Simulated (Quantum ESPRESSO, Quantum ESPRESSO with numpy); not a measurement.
# Band extrema and thermoelectric coefficients of CsH (invented, started as wurtzite), part 6 of 6

How do electrons and holes move in CsH (invented, started as wurtzite)? Find the band edges, their curvature and the transport coefficients against doping.

Quantum ESPRESSO 7.5; DFT PBE, scalar-relativistic, plane waves, GBRV ultrasoft pseudopotentials.

So far. Step 4 (Ground state): At this level the gap is 2.97 eV on the k-mesh of the self-consistent run, which can miss the band edges. Step 6 (Bands along a path): On this path the gap is indirect, 2.99 eV, with the valence top at H and the conduction bottom between L and M. The least direct gap is 3.07 eV. The relaxed cell has a = 5.341, c = 6.399 Å (conventional setting).

## (9) Curvature at the band edges

The curvature is taken from levels at small steps around each extremum, in 13 directions and at two step lengths.

Input file bands.in:

```
 &control
  verbosity = 'high'
    calculation='bands',
    prefix='x',
    outdir='./tmp',
    pseudo_dir='./pseudo',
 /
 &system
  nbnd = 20
    ibrav=0,
    nat=4,
    ntyp=2,
    ecutwfc=40.0,
    ecutrho=240.0,
    occupations='fixed',
 /
 &electrons
  diago_full_acc = .true.
  diago_thr_init = 1.0d-9
    conv_thr=1.0d-12,
    mixing_beta=0.7,
    electron_maxstep=100,
 /
ATOMIC_SPECIES
 Cs    132.9055  Cs.upf
 H       1.0080  H.upf
CELL_PARAMETERS angstrom
     5.341275306    0.000000000    0.000000000
    -2.670637653    4.625680104    0.000000000
     0.000000000    0.000000000    6.398868946
ATOMIC_POSITIONS crystal
 Cs     0.333333333   0.666666667  -0.062500000
 Cs     0.666666667   0.333333333   0.437500000
 H      0.333333333   0.666666667   0.437500000
 H      0.666666667   0.333333333   0.937500000
K_POINTS crystal
 106
   0.000000000  0.363355744  0.373527793 1
   0.034003615  0.346353936  0.373527793 1
   0.000000000  0.392803738  0.373527793 1
   0.000000000  0.363355744  0.414264258 1
   0.024044187  0.372156527  0.373527793 1
   0.024044187  0.330510774  0.373527793 1
   0.024044187  0.351333650  0.402332823 1
   0.024044187  0.351333650  0.344722762 1
      [... 98 more points cut here ...]
```

On the command line:

```bash
$ OMP_NUM_THREADS=1 mpirun -n 4 pw.x -nk 4 -in bands.in > bands.out
```

The program printed:

```text
[banner, memory and clock lines left out]
Program PWSCF v.7.5

     Atomic positions and unit cell read from directory:
     ./tmp/x.save/

     Message from routine setup:
     using ibrav=0 with symmetry is DISCOURAGED, use correct ibrav instead

     G-vector sticks info

     bravais-lattice index     =            0
     lattice parameter (alat)  =      10.0935  a.u.
     unit-cell volume          =    1066.8918 (a.u.)^3
     number of atoms/cell      =            4
     number of atomic types    =            2
     number of electrons       =        20.00
     number of Kohn-Sham states=           20
     kinetic-energy cutoff     =      40.0000  Ry
     charge density cutoff     =     240.0000  Ry
     Exchange-correlation=  SLA  PW   PBX  PBC
                           (   1   4   3   4   0   0   0)

     celldm(1)=  10.093547  celldm(2)=   0.000000  celldm(3)=   0.000000
     celldm(4)=   0.000000  celldm(5)=   0.000000  celldm(6)=   0.000000

     crystal axes: (cart. coord. in units of alat)
               a(1) = (   1.000000   0.000000   0.000000 )
               a(2) = (  -0.500000   0.866025   0.000000 )
               a(3) = (   0.000000   0.000000   1.198004 )

     reciprocal axes: (cart. coord. in units 2 pi/alat)
               b(1) = (  1.000000  0.577350 -0.000000 )
               b(2) = (  0.000000  1.154701  0.000000 )
               b(3) = (  0.000000 -0.000000  0.834722 )

     PseudoPot. # 1 for Cs read from file:
     ./pseudo/Cs.upf
     Pseudo is Ultrasoft + core correction, Zval =  9.0
     Using radial grid of  905 points,  6 beta functions with:
                l(1) =   0
                l(2) =   0
                l(3) =   1
                l(4) =   1
                l(5) =   2
                l(6) =   2
     Q(r) pseudized with  6 coefficients,  rinner =    1.500   1.500   1.500
                                                       1.500   1.500

     PseudoPot. # 2 for H  read from file:
     ./pseudo/H.upf
     Pseudo is Ultrasoft, Zval =  1.0
     Using radial grid of  615 points,  2 beta functions with:
                l(1) =   0
                l(2) =   0
     Q(r) pseudized with  8 coefficients,  rinner =    0.700

     atomic species   valence    mass     pseudopotential
     Cs                9.00   132.90550     Cs( 1.00)
     H                 1.00     1.00800     H ( 1.00)

     12 Sym. Ops. (no inversion) found ( 6 have fractional translation)

   Cartesian axes

     site n.     atom                  positions (alat units)
         1        Cs     tau(   1) = (  -0.0000000   0.5773503  -0.0748752  )
         2        Cs     tau(   2) = (   0.5000000   0.2886751   0.5241267  )
         3        H      tau(   3) = (  -0.0000000   0.5773503   0.5241267  )
         4        H      tau(   4) = (   0.5000000   0.2886751   1.1231287  )

   Crystallographic axes

     site n.     atom                  positions (cryst. coord.)
         1        Cs     tau(   1) = (  0.3333333  0.6666667 -0.0625000  )
         2        Cs     tau(   2) = (  0.6666667  0.3333333  0.4375000  )
         3        H      tau(   3) = (  0.3333333  0.6666667  0.4375000  )
         4        H      tau(   4) = (  0.6666667  0.3333333  0.9375000  )

     number of k points=   106
                       cart. coord. in units 2pi/alat
        k(    1) = (   0.0000000   0.4195671   0.3117918), wk =   0.0188679
        k(    2) = (   0.0340036   0.4195671   0.3117918), wk =   0.0188679
        k(    3) = (   0.0000000   0.4535707   0.3117918), wk =   0.0188679
        k(    4) = (   0.0000000   0.4195671   0.3457954), wk =   0.0188679
        k(    5) = (   0.0240442   0.4436113   0.3117918), wk =   0.0188679
        k(    6) = (   0.0240442   0.3955229   0.3117918), wk =   0.0188679
        [...]

                       cryst. coord.
        k(    1) = (   0.0000000   0.3633557   0.3735278), wk =   0.0188679
        k(    2) = (   0.0340036   0.3463539   0.3735278), wk =   0.0188679
        k(    3) = (   0.0000000   0.3928037   0.3735278), wk =   0.0188679
        k(    4) = (   0.0000000   0.3633557   0.4142643), wk =   0.0188679
        k(    5) = (   0.0240442   0.3721565   0.3735278), wk =   0.0188679
        k(    6) = (   0.0240442   0.3305108   0.3735278), wk =   0.0188679
        [...]

     Dense  grid:    66917 G-vectors     FFT dimensions: (  50,  50,  60)

     Smooth grid:    36499 G-vectors     FFT dimensions: (  45,  45,  50)

     Dynamical RAM for                 wfc:       1.39 MB

     Dynamical RAM for     wfc (w. buffer):       1.39 MB

     Dynamical RAM for           str. fact:       2.04 MB

     Dynamical RAM for           local pot:       0.00 MB

     Dynamical RAM for          nlocal pot:       2.78 MB

     Dynamical RAM for                qrad:       2.49 MB

     Dynamical RAM for          rho,v,vnew:       6.50 MB

     Dynamical RAM for           G-vectors:       4.11 MB

     Dynamical RAM for          h,s,v(r/c):       0.07 MB

     Dynamical RAM for          <psi|beta>:       0.01 MB

     Dynamical RAM for                 psi:       2.78 MB

     Dynamical RAM for                hpsi:       2.78 MB

     Dynamical RAM for                spsi:       2.78 MB

     Dynamical RAM for      wfcinit/wfcrot:       2.79 MB

     Dynamical RAM for           addusdens:      48.76 MB

     The potential is recalculated from file :
     ./tmp/x.save/charge-density

     Starting wfcs are   28 randomized atomic wfcs

     Band Structure Calculation
     Davidson diagonalization with overlap

     Computing kpt #:     1  of    27 on this pool

     Computing kpt #:     2  of    27 on this pool

     Computing kpt #:     3  of    27 on this pool

     Computing kpt #:     4  of    27 on this pool

     Computing kpt #:     5  of    27 on this pool

     Computing kpt #:     6  of    27 on this pool

     Computing kpt #:     7  of    27 on this pool

     Computing kpt #:     8  of    27 on this pool

     Computing kpt #:     9  of    27 on this pool

     Computing kpt #:    10  of    27 on this pool

     Computing kpt #:    11  of    27 on this pool

     Computing kpt #:    12  of    27 on this pool

     Computing kpt #:    13  of    27 on this pool

     Computing kpt #:    14  of    27 on this pool

     Computing kpt #:    15  of    27 on this pool

     Computing kpt #:    16  of    27 on this pool

[...]
Computing kpt #:    20  of    27 on this pool

     Computing kpt #:    21  of    27 on this pool

     Computing kpt #:    22  of    27 on this pool

     Computing kpt #:    23  of    27 on this pool

     Computing kpt #:    24  of    27 on this pool

     Computing kpt #:    25  of    27 on this pool

     Computing kpt #:    26  of    27 on this pool

     Computing kpt #:    27  of    27 on this pool

     ethr =  1.00E-09,  avg # of iterations = 52.1

     End of band structure calculation

          k = 0.0000 0.4196 0.3118 (  4565 PWs)   bands (ev):

   -19.2466 -19.2288  -6.4129  -6.3315  -6.1150  -6.0032  -5.9485  -5.8458
     1.6645   1.7602   4.8946   5.1375   6.8111   6.8632   7.1811   7.3235
     8.5872   8.6069   9.0974   9.4504

          k = 0.0340 0.4196 0.3118 (  4560 PWs)   bands (ev):

   -19.2465 -19.2288  -6.4126  -6.3321  -6.1168  -6.0045  -5.9469  -5.8452
     1.6672   1.7622   4.8975   5.1404   6.7871   6.8384   7.1947   7.3436
     8.5805   8.6377   9.0859   9.3999

          k = 0.0000 0.4536 0.3118 (  4570 PWs)   bands (ev):

   -19.2451 -19.2294  -6.4229  -6.3472  -6.1183  -6.0043  -5.9404  -5.8448
     1.7003   1.7839   4.8990   5.1259   6.8303   6.8578   7.1525   7.4300
     8.6414   8.6545   9.0160   9.3606

          k = 0.0000 0.4196 0.3458 (  4565 PWs)   bands (ev):

   -19.2438 -19.2316  -6.4107  -6.3548  -6.0978  -6.0209  -5.9233  -5.8526
     1.7151   1.7818   4.8983   5.0570   6.8461   6.8702   7.0677   7.2200
     8.7247   8.7303   9.0964   9.3194

     [... levels at further points cut ...]
          k = 0.3726 0.5381-0.4566 (  4559 PWs)   bands (ev):

   -19.2364 -19.2351  -6.4222  -6.4159  -6.1516  -6.0983  -5.8394  -5.8316
     1.9223   1.9291   5.3667   5.4173   5.7960   5.8148   7.7362   7.8401
     8.1119   8.1638   9.6641   9.6902

     XML data file, pseudopotentials, collected wavefunctions
```

The job ended after 83 s (4 MPI ranks of Arm Neoverse N1, shared host; peak memory 0.1 GiB).

This step gave:

```
gap                             : 2.953 eV
least direct gap at the extrema : 3.134 eV
```

Principal masses from central differences at 0.008 and 0.03 1/Å; none where several bands meet, where no mass tensor could be fitted or where the gap at the point is too small for a parabola; 0.04 and 0.08 1/Å away from Γ, extrapolated to zero step, since the plane-wave count jumps with k. Band extrema:

| band | point | k1 | k2 | k3 | valleys in the zone | degeneracy | E - E_VBM (eV) | direct gap there (eV) | m1 (m_e) | m2 (m_e) | m3 (m_e) | DOS mass of one valley (m_e) | conductivity mass (m_e) | non-parabolicity (1/eV) |
| --- | --- | --- | --- | --- | --- | --- | --- | --- | --- | --- | --- | --- | --- | --- |
| conduction | (0,0.36,0.37) | 0 | 0.3634 | 0.3735 | 12 | 1 | 2.953 | 3.134 | 1.13 | 2.07 | 2.11 | 1.71 | 1.63 | - |
| valence | H | 0.3333 | 0.3333 | -0.5 | 2 | 2 | 0 | 3.612 | - | - | - | - | - | - |

Cartesian directions of the cell. Directional masses, by row:

| band | point | branch from the edge | offset from the edge (eV) | m along 100 (m_e) | m along 010 (m_e) | m along 001 (m_e) | m along 110 (m_e) | m along 101 (m_e) | m along 011 (m_e) | m along 111 (m_e) |
| --- | --- | --- | --- | --- | --- | --- | --- | --- | --- | --- |
| conduction | (0,0.36,0.37) | 1 | 0 | 2.11 | 1.2 | 1.89 | 1.53 | 1.99 | 1.81 | 1.9 |
| valence | H | 1 | 0 | 2.55 | 2.55 | 0.774 | 2.55 | 1.45 | 1.45 | 1.83 |
| valence | H | 2 | 0 | 2.55 | 2.55 | 0.774 | 2.55 | 1 | 1 | 1.19 |

The refined gap is 2.953 eV, 20 meV under the value on the ground-state mesh, which misses an extremum. Spin–orbit coupling is left out, and with these heavy atoms it can move the edges and change the masses.

## (10) Boltzmann transport at constant relaxation time

The bands are interpolated by star functions and summed on a fine mesh. With rigid bands and one relaxation time τ, the Seebeck coefficient is free of τ and the conductivities scale with it.

This step: DFT PBE, scalar-relativistic, plane waves, GBRV ultrasoft pseudopotentials (Quantum ESPRESSO with numpy post-processing).

This step gave:

| Quantity | Value |
| --- | --- |
| hole density-of-states mass at 300 K | 4.96 m_e, all valleys |
| electron density-of-states mass at 300 K | 11.7 m_e, all valleys; rough where light |
| gap used | 2.953 eV |

Rigid bands, constant relaxation time; rows that the mesh does not resolve are left out; y agrees with x. Transport, by row, the first 40 of 48 rows:

| T (K) | doping (cm^-3, + holes) | mu - E_VBM (eV) | S x (uV/K) | S z (uV/K) | sigma/tau x (1/(Ω m s)) | sigma/tau z (1/(Ω m s)) | kappa_e/tau x (W/(m K s)) | kappa_e/tau z (W/(m K s)) | S² sigma/tau x (W/(m K² s)) | S² sigma/tau z (W/(m K² s)) | R_H, B along z (cm³/C) | Lorenz number (1e-8 V²/K²) | conductivity mass (m_e) | minority/majority carriers | mean S with tau ~ 1/DOS (uV/K) |
| --- | --- | --- | --- | --- | --- | --- | --- | --- | --- | --- | --- | --- | --- | --- | --- |
| 300 | -1.00e21 | 2.961 | -210.7 | -188.8 | 1.57e19 | 1.11e19 | 6.53e13 | 6.12e13 | 6.95e11 | 3.95e11 | 0.00182 | 1.51 | 1.99 | 5.10e-51 | -200.1 |
| 300 | -3.00e20 | 2.924 | -312.2 | -281 | 4.76e18 | 3.68e18 | 1.99e13 | 1.89e13 | 4.64e11 | 2.91e11 | 0.004 | 1.48 | 1.92 | 7.10e-50 | -279.2 |
| 300 | -1.00e20 | 2.894 | -405.9 | -372 | 1.59e18 | 1.27e18 | 6.67e12 | 6.36e12 | 2.62e11 | 1.76e11 | 0.01 | 1.47 | 1.9 | 6.80e-49 | -365.7 |
| 300 | -3.00e19 | 2.862 | -509.3 | -474.4 | 4.78e17 | 3.86e17 | 2.01e12 | 1.91e12 | 1.24e11 | 8.70e10 | 0.0311 | 1.47 | 1.89 | 7.70e-48 | -466.4 |
| 300 | -1.00e19 | 2.833 | -603.8 | -568.7 | 1.59e17 | 1.29e17 | 6.69e11 | 6.39e11 | 5.81e10 | 4.18e10 | 0.0913 | 1.47 | 1.89 | 7.00e-47 | -560.2 |
| 300 | -3.00e18 | 2.802 | -707.5 | -672.3 | 4.78e16 | 3.88e16 | 2.01e11 | 1.92e11 | 2.39e10 | 1.76e10 | 0.302 | 1.47 | 1.89 | 7.80e-46 | -663.7 |
| 300 | -1.00e18 | 2.774 | -802.2 | -767 | 1.59e16 | 1.30e16 | 6.69e10 | 6.39e10 | 1.03e10 | 7.62e9 | 0.904 | 1.47 | 1.89 | 7.00e-45 | -758.2 |
| 300 | -1.00e17 | 2.714 | -1001 | -965.4 | 1.59e15 | 1.30e15 | 6.69e9 | 6.39e9 | 1.60e9 | 1.21e9 | 9.03 | 1.47 | 1.89 | 7.00e-43 | -956.6 |
| 300 | 1.00e17 | 0.2049 | 894.1 | 906.3 | 8.88e14 | 3.26e15 | 4.52e9 | 1.79e10 | 7.10e8 | 2.68e9 | 43.5 | 1.79 | 1.68 | 7.00e-43 | 843.1 |
| 300 | 1.00e18 | 0.1454 | 695.7 | 707.9 | 8.88e15 | 3.26e16 | 4.52e10 | 1.79e11 | 4.30e9 | 1.63e10 | 4.35 | 1.79 | 1.68 | 7.00e-45 | 644.8 |
| 300 | 3.00e18 | 0.1169 | 601.1 | 613.3 | 2.66e16 | 9.77e16 | 1.36e11 | 5.37e11 | 9.62e9 | 3.67e10 | 1.45 | 1.79 | 1.68 | 7.80e-46 | 550.2 |
| 300 | 1.00e19 | 0.0856 | 497.6 | 509.9 | 8.86e16 | 3.26e17 | 4.52e11 | 1.79e12 | 2.20e10 | 8.46e10 | 0.433 | 1.79 | 1.68 | 6.90e-47 | 446.9 |
| 300 | 3.00e19 | 0.0566 | 403.6 | 415.9 | 2.65e17 | 9.75e17 | 1.36e12 | 5.37e12 | 4.32e10 | 1.69e11 | 0.143 | 1.79 | 1.68 | 7.50e-48 | 353.4 |
| 300 | 1.00e20 | 0.0234 | 302.2 | 314.6 | 8.75e17 | 3.24e18 | 4.51e12 | 1.79e13 | 7.99e10 | 3.21e11 | 0.0414 | 1.8 | 1.69 | 6.30e-49 | 253.9 |
| 300 | 3.00e20 | -0.0105 | 213.7 | 226.2 | 2.55e18 | 9.63e18 | 1.34e13 | 5.34e13 | 1.17e11 | 4.93e11 | 0.0124 | 1.82 | 1.72 | 5.60e-50 | 170.4 |
| 300 | 1.00e21 | -0.0591 | 127 | 138.1 | 7.82e18 | 3.12e19 | 4.34e13 | 1.73e14 | 1.26e11 | 5.96e11 | 0.00216 | 1.85 | 1.8 | 2.60e-51 | 100.6 |
| 600 | -1.00e21 | 2.913 | -247.4 | -262.2 | 1.44e19 | 1.05e19 | 8.99e13 | 9.77e13 | 8.80e11 | 7.20e11 | 0.00489 | 1.18 | 2.16 | 2.90e-25 | -286.6 |
| 600 | -3.00e20 | 2.845 | -352.7 | -363.4 | 4.36e18 | 3.19e18 | 2.65e13 | 2.93e13 | 5.42e11 | 4.22e11 | 0.0148 | 1.15 | 2.13 | 3.60e-24 | -386.5 |
| 600 | -1.00e20 | 2.787 | -447.8 | -457.3 | 1.46e18 | 1.07e18 | 8.81e12 | 9.77e12 | 2.92e11 | 2.24e11 | 0.0431 | 1.15 | 2.12 | 3.40e-23 | -479.8 |
| 600 | -3.00e19 | 2.724 | -551.7 | -560.8 | 4.38e17 | 3.22e17 | 2.64e12 | 2.93e12 | 1.33e11 | 1.01e11 | 0.142 | 1.14 | 2.12 | 3.80e-22 | -583.1 |
| 600 | -1.00e19 | 2.667 | -646.4 | -655.4 | 1.46e17 | 1.07e17 | 8.79e11 | 9.77e11 | 6.10e10 | 4.61e10 | 0.426 | 1.14 | 2.12 | 3.40e-21 | -677.6 |
| 600 | -3.00e18 | 2.604 | -750.2 | -759.1 | 4.38e16 | 3.22e16 | 2.64e11 | 2.93e11 | 2.46e10 | 1.86e10 | 1.42 | 1.14 | 2.12 | 3.80e-20 | -781.3 |
| 600 | -1.00e18 | 2.548 | -844.9 | -853.7 | 1.46e16 | 1.07e16 | 8.79e10 | 9.77e10 | 1.04e10 | 7.83e9 | 4.25 | 1.14 | 2.12 | 3.40e-19 | -875.9 |
| 600 | -1.00e17 | 2.429 | -1043 | -1052 | 1.46e15 | 1.07e15 | 8.79e9 | 9.77e9 | 1.59e9 | 1.19e9 | 42.5 | 1.14 | 2.12 | 3.40e-17 | -1074 |
| 600 | 1.00e17 | 0.4683 | 976.3 | 982.6 | 7.41e14 | 2.96e15 | 6.41e9 | 2.35e10 | 7.06e8 | 2.86e9 | 14 | 1.36 | 1.9 | 3.40e-17 | 943.5 |
| 600 | 1.00e18 | 0.3492 | 777.9 | 784.2 | 7.41e15 | 2.96e16 | 6.41e10 | 2.35e11 | 4.48e9 | 1.82e10 | 1.4 | 1.36 | 1.9 | 3.40e-19 | 745.1 |
| 600 | 3.00e18 | 0.2924 | 683.3 | 689.5 | 2.22e16 | 8.88e16 | 1.92e11 | 7.06e11 | 1.04e10 | 4.22e10 | 0.466 | 1.36 | 1.9 | 3.80e-20 | 650.4 |
| 600 | 1.00e19 | 0.23 | 579.6 | 585.8 | 7.40e16 | 2.96e17 | 6.41e11 | 2.35e12 | 2.49e10 | 1.02e11 | 0.139 | 1.36 | 1.9 | 3.40e-21 | 546.8 |
| 600 | 3.00e19 | 0.1728 | 485.1 | 491.3 | 2.22e17 | 8.87e17 | 1.92e12 | 7.05e12 | 5.22e10 | 2.14e11 | 0.0451 | 1.37 | 1.91 | 3.80e-22 | 452.5 |
| 600 | 1.00e20 | 0.1092 | 381.9 | 387.8 | 7.35e17 | 2.95e18 | 6.41e12 | 2.35e13 | 1.07e11 | 4.44e11 | 0.0124 | 1.37 | 1.91 | 3.30e-23 | 350.2 |
| 600 | 3.00e20 | 0.0486 | 288.8 | 294 | 2.17e18 | 8.78e18 | 1.92e13 | 7.01e13 | 1.81e11 | 7.59e11 | 0.00307 | 1.38 | 1.93 | 3.40e-24 | 259.2 |
| 600 | 1.00e21 | -0.027 | 189.8 | 192.6 | 6.92e18 | 2.85e19 | 6.37e13 | 2.31e14 | 2.49e11 | 1.06e12 | -1.67e-4 | 1.41 | 2 | 2.40e-25 | 166.2 |
| 900 | -1.00e21 | 2.858 | -261.9 | -289.5 | 1.33e19 | 1.08e19 | 1.07e14 | 1.31e14 | 9.15e11 | 9.06e11 | 0.00766 | 1.02 | 2.26 | 1.60e-16 | -314.2 |
| 900 | -3.00e20 | 2.758 | -367.7 | -393.4 | 4.04e18 | 3.24e18 | 3.16e13 | 3.88e13 | 5.47e11 | 5.02e11 | 0.0239 | 1 | 2.24 | 1.90e-15 | -418.1 |
| 900 | -1.00e20 | 2.671 | -462.9 | -488 | 1.35e18 | 1.08e18 | 1.05e13 | 1.29e13 | 2.90e11 | 2.58e11 | 0.0705 | 0.994 | 2.23 | 1.80e-14 | -512.8 |
| 900 | -3.00e19 | 2.577 | -566.9 | -591.8 | 4.06e17 | 3.25e17 | 3.14e12 | 3.86e12 | 1.30e11 | 1.14e11 | 0.234 | 0.991 | 2.23 | 2.00e-13 | -616.5 |
| 900 | -1.00e19 | 2.491 | -661.6 | -686.4 | 1.35e17 | 1.08e17 | 1.05e12 | 1.29e12 | 5.93e10 | 5.10e10 | 0.7 | 0.991 | 2.23 | 1.80e-12 | -711.2 |
| 900 | -3.00e18 | 2.398 | -765.4 | -790.2 | 4.06e16 | 3.25e16 | 3.14e11 | 3.86e11 | 2.38e10 | 2.03e10 | 2.33 | 0.99 | 2.23 | 2.00e-11 | -814.9 |
| 900 | -1.00e18 | 2.313 | -860 | -884.9 | 1.35e16 | 1.08e16 | 1.05e11 | 1.29e11 | 1.00e10 | 8.48e9 | 6.99 | 0.99 | 2.23 | 1.80e-10 | -909.6 |
| 900 | -1.00e17 | 2.134 | -1058 | -1083 | 1.35e15 | 1.08e15 | 1.05e10 | 1.29e10 | 1.52e9 | 1.27e9 | 69.9 | 0.99 | 2.23 | 1.80e-8 | -1108 |

Mean of the diagonal. The Seebeck coefficient by p-type doping:

| p-type doping (cm^-3) | 300 K (μV/K) | 600 K (μV/K) | 900 K (μV/K) |
| --- | --- | --- | --- |
| 1.0e17 | 898 | 978 | 1015 |
| 1.0e18 | 700 | 780 | 817 |
| 3.0e18 | 605 | 685 | 722 |
| 1.0e19 | 502 | 582 | 618 |
| 3.0e19 | 408 | 487 | 524 |
| 1.0e20 | 306 | 384 | 420 |
| 3.0e20 | 218 | 290 | 326 |
| 1.0e21 | 131 | 191 | 223 |

The density of states has structure finer than the step of the table below, so its rows give means over 0.25 eV, whole bins alone (the curve runs from -1.5 to 4.44 eV). Peaks (eV: height): -0.400: 9.15, 3.000: 13.7, 3.680: 3.72.

Density of states against energy, zero at the valence-band maximum; means over each step:

| energy (eV) | density of states (states/eV/cell) |
| --- | --- |
| -1.25 | 0.163 |
| -1.00 | 0.653 |
| -0.75 | 1.70 |
| -0.50 | 5.95 |
| -0.25 | 5.83 |
| 0.00 | 1.71 |
| 0.25 | 0 |
| 0.50 | 0 |
| 0.75 | 0 |
| 1.00 | 0 |
| 1.25 | 0 |
| 1.50 | 0 |
| 1.75 | 0 |
| 2.00 | 0 |
| 2.25 | 0 |
| 2.50 | 0 |
| 2.75 | 0 |
| 3.00 | 5.82 |
| 3.25 | 3.61 |
| 3.50 | 2.13 |
| 3.75 | 2.31 |
| 4.00 | 1.46 |
| 4.25 | 1.70 |

Settings: bands on 12×12×10 points, 774 star functions (5 a point), sums on 77×77×55; no shift of the gap.

The thermal density-of-states mass of electrons, 12 mₑ, differs from 9.0 mₑ from the curvature and the valley count: higher valleys or non-parabolic bands add states within kT.

## (11) What came out

```yaml
gap: 2.953 eV, indirect
valence_band_maximum: H
conduction_band_minimum: k = (0, 0.36, 0.37)
electron_masses_m: 1.13, 2.07, 2.11
electron_valleys: 12
hole_valleys: 2
hole_masses_along_100_from_the_top_branch_down_m: 2.55, 2.55
hole_masses_along_001_from_the_top_branch_down_m: 0.774, 0.774
seebeck_coefficient_at_300_k_n_type_1e19_cm_minus3_x_y_z: -604, -604, -569 µV/K
seebeck_coefficient_at_300_k_p_type_1e19_cm_minus3_x_y_z: 498, 498, 510 µV/K
```

What this shows: CsH (invented, started as wurtzite) has an indirect gap of 2.95 eV at this level, from H to k = (0, 0.36, 0.37), with conductivity masses of 1.6 mₑ (from the curvature) for electrons and 1.7 mₑ (thermal average) for holes. The conduction valley is anisotropic: its heaviest mass is 1.9 times its lightest. The valence top is 2-fold degenerate, so holes have several branches whose masses depend on direction. At 1e20 cm⁻³ and 300 K the power factor over τ is larger for electrons, by a factor of 1.5; equal relaxation times are assumed, which favours heavy bands. Between 1e17 and 1e18 cm⁻³ the Seebeck coefficient of holes falls by 198 µV/K, the (k/e) ln 10 = 198 µV/K a decade of a non-degenerate gas. At 300 K and 1e18 cm⁻³ the electrons give a Lorenz number of 1.47e-8 V²/K², against 1.86e-8 for one parabolic band: bands that are flat along one direction or narrow against kT pull it down (1.49e-8 in two dimensions). Semilocal functionals usually give gaps that are too small, and light masses that are too light along with them. Spin–orbit coupling is left out, which can shift and split bands of the heavier elements. The structure was built on a prototype and is not known to exist; its stability against other structures was not tested. The relaxation ended in space group P6_3/mmc.

[Launcher and loader lines and one remark on files are left out of these logs.]

[Logs are printed without paths, hosts, clocks, repeated set-up lines and the standing remarks that a program may print on its own settings, such as how far it seeks lower states.]

[Hosts, paths, dates, database ids (printed as entryN), source tags and the programs' standing remarks are cut or masked in the printed files.]
